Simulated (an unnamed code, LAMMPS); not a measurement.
## Neighbourhoods of single atoms in amorphous Si0.40C0.60 (202 atoms)

Density of this cell: 2.88 g/cm³. The cell holds 202 atoms: 81 Si and 121 C. Cell: a = 12.910 Å, b = 12.910 Å, c = 12.910 Å, α = 90.0°, β = 90.0°, γ = 90.0°. 202 atoms (81 Si, 121 C) placed at random at 2.88 g/cm³, melted at 4500 K for 10 ps at fixed volume with the Erhart-Albe potential (Erhart and Albe, Phys. Rev. B 71, 035211 (2005)). Quenched from 4500 K to 700 K at 100 K/ps and fixed volume, held 5 ps, then minimised at fixed cell.

Method: Kohn-Sham DFT, PBE, PAW (set soft_2), plane waves (unnamed code; cutoff 420 eV, Γ point, fermi-dirac smearing of 0.025 eV), at the geometry as built.

The whole cell was solved; only parts of it are printed.

A closer look about C148, which bears the longest force: 22 atoms, nearest first, numbered in the order of the input, with positions taken from that point.

```
atom      x      y      z  distance (Å)  Löwdin charge (e)     Fx     Fy  Fz (eV/Å)
C148   0.00   0.00   0.00          0.00              -0.27   0.96  -3.21       0.93
C128   0.24   1.41   0.20          1.44              -0.14  -0.80   0.30       0.55
C154   1.15  -0.88   0.16          1.46              -0.24  -1.54   2.29      -1.01
Si43  -1.79  -0.61   0.10          1.90               0.75   0.10   0.30      -0.13
C191   1.11   1.82  -0.94          2.33              -0.62   2.33   0.45      -1.04
C127   0.75   1.65   1.61          2.42               0.03   1.24  -0.69       0.13
Si65   0.96   0.48  -2.37          2.60               0.54  -0.76   0.23       0.09
C160   2.56  -0.59  -0.25          2.64              -0.37   0.37   0.15       1.50
Si54   0.73  -2.61   0.45          2.75               0.45   0.68  -1.01       0.49
Si22  -1.39   2.49   0.39          2.87               0.83  -0.18   0.14       1.32
 C90  -2.28   0.10   1.78          2.90              -0.36  -0.97  -0.32      -0.59
C166   1.56   0.69   2.41          2.95              -0.29  -1.11   1.45      -0.24
Si72  -0.85  -0.53   2.89          3.06               0.61  -0.55  -0.96       0.62
Si77   0.10  -2.38  -1.94          3.07               0.50  -1.17   1.04       0.43
C202  -2.24   1.55   1.72          3.22              -0.63   0.55   0.09      -0.98
 C82   1.67  -1.31  -2.46          3.25              -0.36  -0.11   0.48       0.53
C137  -2.19  -2.49   0.19          3.32              -0.37  -0.03  -0.11       0.19
Si75   2.98   1.46  -0.41          3.34               0.62  -0.05  -0.75      -0.32
Si41  -1.27   0.10  -3.11          3.36               0.12   0.59  -0.60       0.47
C124   0.97  -0.38   3.25          3.41              -0.41   1.46  -0.51      -0.19
C178  -0.98  -3.27   0.56          3.46              -0.21  -0.59   0.07       1.98
C171   2.89  -1.41  -1.52          3.55               0.06   0.88  -1.08      -0.28
```

The surroundings of C184, whose charge lies farthest from its element's mean, nearest first, numbered as they follow in the input and with coordinates relative to it.

```
atom      x      y      z  distance (Å)  Löwdin charge (e)     Fx     Fy  Fz (eV/Å)
C184   0.00   0.00   0.00          0.00              -0.92  -0.01   1.22       0.56
Si52  -1.42  -1.03  -0.50          1.82               0.60   0.07  -0.23      -0.72
Si28   1.40  -0.46  -1.20          1.90               0.67  -0.19  -0.48       1.13
Si21   0.78  -0.31   1.72          1.91               0.75  -0.35  -0.67      -1.13
Si60  -0.78   1.75   0.29          1.94               1.03  -0.11  -0.39       0.41
C147   2.28   0.99   1.63          2.97              -0.37  -0.80  -0.16       0.75
C169   0.71   2.85   0.51          2.98              -0.54   0.27   0.50      -0.35
C132  -1.78   1.57   1.90          3.04              -0.29   0.38   0.20       0.42
C142  -2.99  -0.89   0.50          3.16              -0.59  -0.23   0.50      -0.17
 C92  -0.50  -0.11   3.14          3.18              -0.38   0.03  -0.44      -0.49
C135   3.11   0.61   0.50          3.20              -0.48  -0.79  -0.11       0.10
 Si5  -0.53  -3.10  -0.75          3.23               0.52  -0.20   0.02       0.00
 C91  -2.10   2.32  -0.84          3.24              -0.91  -0.90   0.02       0.14
C170  -1.89   0.28   2.63          3.25              -0.13  -0.53   0.28       0.33
Si56  -1.87  -0.48  -2.74          3.35               0.15   0.29  -0.61      -0.35
Si41   1.50  -2.54   1.62          3.36               0.12   0.59  -0.60       0.47
C139   1.74   2.44   1.53          3.36              -0.32  -0.20   0.70      -0.62
 Si6   2.84   1.45  -1.09          3.36               0.52   0.72   0.04      -0.62
C141   0.74   1.53  -3.01          3.46              -0.05   0.58   0.69       0.55
Si80   2.54  -2.37  -0.45          3.50               0.23   0.12   0.01      -0.70
C107   1.70  -0.95  -2.98          3.56              -0.39   0.36   0.68      -0.92
C110  -2.82  -0.85   2.00          3.56              -0.06   0.28   0.13      -0.45
C159   1.65   2.37  -2.17          3.61              -0.23  -1.25   0.50      -1.12
Si24  -2.12   1.80  -2.58          3.79               0.86  -0.31   0.31       0.80
C164   0.36  -3.87   0.75          3.96              -0.53   1.30  -0.56      -0.93
C121   1.31   0.33  -3.77          4.01              -0.38  -0.59   0.08      -0.70
 Si1  -1.90  -2.83   2.27          4.09               0.30  -0.58  -0.27       0.44
C186  -0.55   2.10  -3.48          4.10              -0.30   1.01   1.57       0.95
Si74   0.67   2.58   3.13          4.11               0.73  -0.73   0.41       0.54
C150   0.15   0.90   4.06          4.16              -0.60   0.48   1.41       0.44
Si33  -4.15   0.39  -0.44          4.19               0.61  -0.13   0.39       0.17
Si81   0.70  -2.46  -3.36          4.22               0.73   0.44  -0.75       0.20
Si23   4.15  -0.94   0.45          4.28               0.53   0.40  -0.74      -0.27
 C89  -2.58   2.71   2.33          4.41              -0.24   2.07   2.67       0.15
Si62  -0.76  -1.83   3.98          4.45               0.24   0.76  -0.23       0.33
```

Local excerpt of 46 atoms (numbers count through the whole input) about Si29, picked at random; x, y, z are measured from there.

```
atom      x      y      z  distance (Å)  Löwdin charge (e)     Fx     Fy  Fz (eV/Å)
Si29   0.00   0.00   0.00          0.00               0.49  -0.75  -1.50      -0.48
C116  -1.73   0.86   0.56          2.02              -0.11  -0.56   0.33       0.89
C170   1.01  -0.30  -1.72          2.02              -0.13  -0.53   0.28       0.33
Si31   1.80   1.11   0.97          2.33               0.74  -0.09  -0.02       1.29
Si42   0.32  -2.13   1.14          2.44               0.51   0.39   0.73      -0.22
C125  -1.31  -1.37  -1.78          2.60              -0.66   0.34  -0.62       1.37
C103  -2.16  -0.18   1.57          2.67              -0.26   0.15  -0.10       0.70
C110   0.08  -1.43  -2.36          2.76              -0.06   0.28   0.13      -0.45
 C92   2.41  -0.69  -1.22          2.78              -0.38   0.03  -0.44      -0.49
C132   1.12   1.00  -2.45          2.88              -0.29   0.38   0.20       0.42
 C96  -2.64   1.07  -0.59          2.91              -0.28   0.03   0.16      -1.77
 C89   0.33   2.13  -2.02          2.96              -0.24   2.07   2.67       0.15
C187  -1.60   2.25   1.16          2.99              -0.23   0.23   1.31       0.14
C150   3.06   0.33  -0.30          3.09              -0.60   0.48   1.41       0.44
C102   0.87   2.93   1.07          3.24              -0.31  -1.12   0.71      -0.45
Si62   2.15  -2.40  -0.37          3.25               0.24   0.76  -0.23       0.33
Si46  -2.47  -0.01  -2.12          3.26               0.76   0.41  -0.01      -0.41
C133  -0.60   3.20   0.63          3.32               0.01   0.31   1.21      -0.45
 Si7  -1.13  -0.21   3.20          3.40               0.93   0.28  -0.41      -0.23
Si39  -2.20  -2.62  -0.75          3.51               0.72   0.89  -0.25      -0.58
C196   0.16  -1.70   3.09          3.54              -0.57  -1.13  -0.18      -1.04
C157  -0.90  -3.50   0.53          3.65              -0.57   0.27   0.62      -1.22
Si30  -1.42   2.14  -2.62          3.67               0.61  -1.15  -1.05      -0.11
C109   2.41   0.92   2.73          3.76              -0.57   0.01   0.46      -1.52
C140  -3.51  -0.79   1.52          3.90              -0.62   0.20  -0.93       0.27
C152   0.94   3.42  -1.63          3.90               0.05  -0.72  -2.71      -0.47
 C98  -3.18   2.44  -0.73          4.07               0.06  -2.06  -0.60       0.59
 Si1   1.01  -3.41  -2.09          4.12               0.30  -0.58  -0.27       0.44
C142  -0.09  -1.46  -3.85          4.12              -0.59  -0.23   0.50      -0.17
Si27   0.60   2.81   3.06          4.20               0.99   0.52  -0.01      -0.32
C183  -0.87   1.72   3.76          4.22              -0.60   0.97   0.52      -1.17
 C94   2.06   3.66   0.46          4.23              -0.25  -0.31  -1.13       0.60
Si74   3.57   2.00  -1.22          4.27               0.73  -0.73   0.41       0.54
 C84   2.28   3.50  -1.00          4.30              -0.33  -0.16  -0.26      -0.63
C202   3.43  -1.66   2.10          4.35              -0.63   0.55   0.09      -0.98
Si22   4.28  -0.73   0.77          4.41               0.83  -0.18   0.14       1.32
C189  -1.00   4.35  -0.31          4.47              -0.06  -0.69   1.18       2.49
Si25  -2.33   2.58   2.88          4.51               0.75   0.09  -1.76      -0.66
Si66   2.85  -0.68   3.47          4.54               1.03   0.21   0.61      -0.86
C105   1.37  -1.73   4.02          4.58              -0.36  -0.38   1.03       0.57
Si75  -4.26  -1.76  -0.03          4.61               0.62  -0.05  -0.75      -0.32
Si21   3.68  -0.88  -2.63          4.61               0.75  -0.35  -0.67      -1.13
Si60   2.12   1.18  -4.06          4.73               1.03  -0.11  -0.39       0.41
C177   2.24   1.99   3.69          4.75              -0.37  -1.15  -0.63      -0.57
C195  -1.45  -4.23   1.70          4.78              -0.34  -1.24  -0.91       1.33
C115  -3.03   3.09  -2.06          4.79              -0.65   0.39   0.69       0.63
```

Length of the force by element:

```
element  coordination  atoms  mean length of the force (eV/Å)  spread  least  most
      C           all    121                             1.45   0.730  0.150  3.47
     Si           all     81                             1.01    0.47  0.172  2.19
```

Löwdin charges by element (they lack the spilled electrons, 0.041 e an atom on average):

```
element  coordination  atoms  mean charge (e)  spread   least    most
      C           all    121           -0.341   0.220  -0.919  0.0915
     Si           all     81            0.611   0.200   0.116    1.03
```

The quench rate of 100 K/ps is many orders above laboratory rates, so the cell is likely richer in defects and strain than a real sample. The network of bonds at the start is that of the classical potential that made the cell, and needn't be the one that DFT or experiment would give. Only the Γ point is sampled, in a cell whose shortest periodic width is 13 Å, which is coarse for a cell with partly filled levels. The Löwdin charges lack the electrons that the projection spills, 0.041 e an atom on average.

The run (unnamed code, SCF and DOS, PBE, Si81C121, 202 atoms, k-mesh 1×1×1, cutoff 420 eV) took 67 s on 4 threads of Arm Neoverse V2, shared host.

[Logs are printed without paths, hosts, clocks, repeated set-up lines and the standing remarks that a program may print on its own settings, such as how far it seeks lower states.]

[Hosts, paths, dates, database ids (printed as entryN), source tags and the programs' standing remarks are cut or masked in the printed files.]
